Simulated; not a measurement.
# What other settings do to the phonons of Li5Y (built on the sites of a database entry of LaCu5), part 2 of 2

Which inputs matter for the phonons of Li5Y (built on the sites of a database entry of LaCu5), and which break the run?

DFT r2SCAN, scalar-relativistic, plane waves, PAW.

So far. Step 2 (Zone-centre response): Before it was imposed, the acoustic sum rule was missed by 4.5e-4 eV/Å². Small misses are needed for a sound result but don't prove that mesh and cutoff are converged. The lowest optical mode is real, 31.2 cm⁻¹.

The structure was built from a prototype and need not be the compound's stable phase.

## (4) Test: listed wavevectors

The change under test: listed wavevectors. Wavevectors can be solved one by one, with no interpolation.

File input.yaml:

```yaml
crystal:
  lattice:
    - [5.846637875, 0.0, 0.0]
    - [-2.9233189375, 5.0633369265, 0.0]
    - [0.0, 0.0, 4.5153555569]
  atoms:
    - { symbol: "Y", position: [0.0, 0.0, 0.0] }
    - { symbol: Li, position: [0.0, 0.5, 0.5] }
    - { symbol: Li, position: [0.3333333333, 0.6666666667, 0.0] }
    - { symbol: Li, position: [0.6666666667, 0.3333333333, 0.0] }
    - { symbol: Li, position: [0.5, 0.0, 0.5] }
    - { symbol: Li, position: [0.5, 0.5, 0.5] }
kpoints:
  mp_grid: { grid: [10, 10, 8] }
hamiltonian:
  xc: r2scan
scf:
  occupations: { method: methfessel_paxton, width: 0.2 }
output:
  eigenvalues: true
phonons:
  method: dfpt
  qpoints: [[0.5, 0, 0], [0.5, 0.5, 0], [0.25, 0, 0]]
```

Command:

```sh
$ dft run input.yaml --threads 8 --pin off --max-ram 14336MiB --backend cpu --events-out ev --progress --plain --runs-dir out
```

Numbers of over 12 decimals in the logs are rounded to 6 here.

The log of the run:

```text
Warning: the 10x10x8 k mesh does not hold 1 of the 3 requested q, among them q = (0.25, 0, 0) of phonons.qpoints (the mesh's divisions times q: (2.5, 0, 0)), which it misses, and the deck smears. If the converged state has partly filled bands (fractional occupations, or a band filled at one k or k + q and empty at another: a metal; a gapped crystal whose smearing reaches a band edge, as Fermi-Dirac does for a gap under about twenty widths; or one whose k mesh leaves the Fermi level beyond a band edge at some k + q) the run will refuse this, after the SCF or at the pair pass of the first q whose k + q partners show such bands. [rest of the remark cut]
Warning: the 10x10x8 k mesh does not hold 1 of the 3 requested q, among them q = (0.25, 0, 0) of phonons.qpoints (the mesh's divisions times q: (2.5, 0, 0)), which it misses. Where each spin channel of the converged state fills one whole number of bands, its own, at every k and k + q (a gapped crystal under scf.occupations.method: fixed, without spin polarisation, is such a state), the run solves such a q all the sam [...]
Engine: dft, x86_64-unknown-linux-gnu
Pseudopotentials: kind: paw
Pseudopotential: Y, paw, valence charge 11, recommended cutoff 500 eV (meta_gga), Y.paw
Pseudopotential: Li, paw, valence charge 3, recommended cutoff 500 eV (meta_gga), Li.paw
Functional definition: r2SCAN
  parameter k0 = 0.174
  parameter k1 = 0.065
  parameter a1 = 4.9479
  exchange = r2scan_x(k0 = k0, k1 = k1, a1 = a1)
  correlation = r2scan_c
Crystal: 6 atoms, lattice volume = 133.670 Å³
Basis set: ecut = 500 eV (smoothed over ±3.0 %; plane waves to 520.2 eV, density to 2080.8 eV), 3617 PW (Γ), exchange–correlation on 270×270×216 points (216 copies of the dense FFT grid, shifted against one another)
Bands: 19, of which v1, the nominal top of the filled ones, is band 13 counted from 1 (12 counted from 0)
Symmetry: 24 space group operations
k-points: 227 of 800 (irreducible under 2 space group operations, time reversal used)
Non-local potential: Y, projectors of the file, l = 0: 3, l = 1: 2, l = 2: 2, l = 3: 1
Non-local potential: Li, projectors of the file, l = 0: 3, l = 1: 2, l = 2: 1
PAW form: soft (Blöchl's): semilocal exchange-correlation on the pseudo side does not see the compensation charge
PAW frozen core: Y, regenerated for the run's functional (the file was generated under x = pbe(κ = 0.804, μ = 0.219515), c = pbe(β = 0.066725))
PAW one-centre angular grid: Y, 590 points (default); XC on 160 Gauss nodes
PAW one-centre angular grid: Li, 302 points (default); XC on 327 of its mesh's 2665 points in the sphere
Initial density: superposition of atomic densities (neutral atoms: chi_scale 0, normalization atom), corrected by the library's trained network
Initial wavefunctions: pseudopotential atomic-orbital guess
[...]
SCF iter   9: F=—  HF=-4884.646169 eV  |F-HF|=—  |Δ(HF+E_count)|=  3.40e-10  S|Δr|=    0.00e0  Δρ=1.25e-7  dr2=2.99e-11  dr2_τ=1.31e-12  ethr=6.91e-12  ⟨swp⟩=2.1  Hψ=5552  notcnv=0  defer=2
SCF iter  10: F=-4884.646169 eV  HF=-4884.646169 eV  |F-HF|=1.82e-12  |Δ(HF+E_count)|=  7.28e-12  S|Δr|=    0.00e0  Δρ=2.33e-8  dr2=8.31e-13  dr2_τ=7.62e-14  ethr=1.00e-12  ⟨swp⟩=5.1  Hψ=16174  notcnv=0
the search or the solves at the SCF's close seem to have found levels that the self-consistency loop had missed (the run counts 2). By its estimate they hold under 1e-12 electrons; where the run keeps them, the occupations were computed again with them
SCF 1 converged in 10 iterations: F = -4884.646169 eV  dr2 = 8.31e-13
[...]
DFPT response loops at Γ: preconditioner auto → Kerker (q_TF=auto, 2.077 Å⁻¹) (partly filled bands, converged f_vac=0.000); β = 1.00, the filter's whole step (`scf.mixing.beta` (0.50) is not read by the response loops under this deck's `scf.mixing.preconditioner`; to damp them name `kerker` or `kerker_dos`, under which they read `scf.mixing.beta`, and type it under 1.00, their step now; both keys bind the ground state too); Broyden in place of MSR1
Step failed. What follows is not a result of the run: it is the report of the last solve that finished, which converged after 10 SCF iterations.
Free energy (F): -4884.646169 eV
Harris-Foulkes:  -4884.646169 eV  (|F-HF|=1.82e-12)
Internal energy: -4884.646387 eV  (E = F + TS)
E sigma→0 (E₀):  -4884.646223 eV
Entropy (-TS):   0.000218 eV (0.036 meV/atom)
Fermi energy:    3.122078 eV
--- Per-component energies (eV) ---
  E_band       = -646.049776
  E_kinetic    = 407.684685
  E_local      = -1419.371950  (includes V_loc(G=0)·N_el)
  E_nonlocal   = -116.976518
  E_hartree    = 441.448721
  E_xc         = -214.401741
  E_vxc        = -288.064800  (∫ρ·V_xc dr)
  E_paw        = -2950.542559  (= ΣΔE_a)
  E_vpaw       = -128.362501  (= ΣTr[D̂ρ^β])
  E_aug_tail   = -0.000548  (compensation charges beyond the density's cutoff)
  E_vtau       = 16.144415  (kinetic-family band-sum trace: ∫τ·v_τ [+ j·A + Jᵃ·Aᵃ] dr)
  E_ewald      = -1032.332524
  E_core_change = -0.153953  (= ΣΔE_core)
  E_smearing   = 0.000218  (= −TS)
  E_closure    = -0.000000  (closes the sum)
  Σ components = -4884.646169   (vs F -4884.646169, Δ=0.00e0)
--- Band table (eV; the first three rows and the last of 227) ---
  k-point 0: bands = [... 9 lower, -1.0953, 2.8224, 2.8224, 3.4292, 3.6026, 3.9062, 3.9062, 4.4037, ... 2 higher]
  k-point 1: bands = [... 9 lower, -0.9856, 2.8524, 2.8524, 3.1519, 3.6217, 3.7812, 3.7812, 4.3945, ... 2 higher]
  k-point 2: bands = [... 9 lower, -0.6649, 2.3614, 2.9282, 2.9282, 3.5494, 3.5494, 3.6698, 4.7756, ... 2 higher]
  k-point 226: bands = [... 9 lower, 0.0215, 1.0981, 1.5499, 3.5057, 3.8204, 4.0766, 4.2224, 4.5470, ... 2 higher]
End of that report.
Error: the 10x10x8 k mesh cannot serve 1 of the 3 requested q, among them q = (0.25, 0, 0) of phonons.qpoints (the mesh's divisions times q: (2.5, 0, 0)), which it misses, and this state has partly filled bands (fractional occupations, or a band filled at one k or k + q and empty at another: a metal; a gapped crystal whose smearing reaches a band edge, as Fermi-Dirac does for a gap under about twenty widths; or one w [...]
```

The job ended after 16 s (8 threads of AMD EPYC 7R43, shared host; peak memory 4.4 GiB).

The run ended with an error after its SCF cycle had converged; no result of it is taken.

The program's message: “the 10x10x8 k mesh cannot serve 1 of the 3 requested q, among them q = (0.25, 0, 0) of phonons.qpoints (the mesh's divisions times q: (2.5, 0, 0)), which it misses, and this state has partly filled ba …”

## (5) Results

```
highest optical mode at the zone centre (no LO-TO term), base : 420 cm⁻¹
lowest optical zone-centre mode, base                         : 31.2 cm⁻¹
```

In words: With the unrelaxed cell the run was stopped at its time limit after 352 s, which says nothing on the setting. With listed wavevectors the run ended with an error. With no gap, or one that is small against the smearing, the frequencies hang on the k mesh and the smearing, most of all near Kohn anomalies. The starting cell was built on a prototype and not taken from a measurement, so the phase need not exist. These are harmonic frequencies at zero temperature: anharmonic shifts, linewidths and thermal expansion are left out.

[Logs are printed without paths, hosts, clocks, repeated set-up lines and the standing remarks that a program may print on its own settings, such as how far it seeks lower states.]

[Hosts, paths, dates, database ids (printed as entryN), source tags and the programs' standing remarks are cut or masked in the printed files.]
